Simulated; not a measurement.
Computed results, one entry a study.

### Convergence of a linear-scaling basis for graphene/h-GaN/graphene sandwich (62 atoms)

The cell holds 62 atoms: 48 C, 7 Ga and 7 N. Its edges and angles: a = 8.507 Å, b = 8.507 Å, c = 22.960 Å, α = 90.0°, β = 90.0°, γ = 120.0°. It derives from C and GaN. 12 cells of graphene (a = 2.46 A, strained -0.17 %) and 7 cells of h-GaN (a = 3.21 A, +0.17 %) on one hexagonal cell, twist 49.11 deg; facing atoms 3.5, 3.46 A apart; 16 A of vacuum; displaced by a Gaussian of 0.01 A. Regions: layer 1, 24 atoms (24 C); layer 2, 14 atoms (7 Ga and 7 N); layer 3, 24 atoms (24 C). Vacuum lies along c.

- method: Kohn-Sham DFT, PBE+D3(BJ), PAW (set soft_2), plane waves (and 3 further levels or steps)
- program: unnamed code
- settings of one run: cutoff 420 eV, 3×3×1 k-mesh, Fermi-Dirac occupations, smearing width 0.05 eV, threads 4, repeats 1×1×1, PAW set soft 2
- cost: 9 runs, 26 min in all on 4 threads of Arm Neoverse V2, shared host (the runs of this entry)
- notes: The program’s warnings: xc potential rough in thin density. The geometry was built by rule, was displaced at random and isn’t relaxed at this level: its force components are 0.49 eV/Å r.m.s. Beside vacuum, support functions can miss their usual error bounds without a warning.
- free energy per atom: -664.8836 eV/atom
- r.m.s. force component: 0.4924 eV/Å
- potential in mid-vacuum, over the Fermi level: 4.244 eV
- wall time of the 8 DFT runs: 26 min

Against plane waves at 750 eV, the forces differ by 0.26 meV/Å (0.053 %) with support functions medium, and by 0.055 meV/Å in the closest run (support functions high). Support functions low takes 46 % of the reference's time (whose cutoff is raised) (on a shared host, so roughly) and keeps forces within 0.098 %.

[Hosts, paths, dates, database ids (printed as entryN), source tags and the programs' standing remarks are cut or masked in the printed files.]
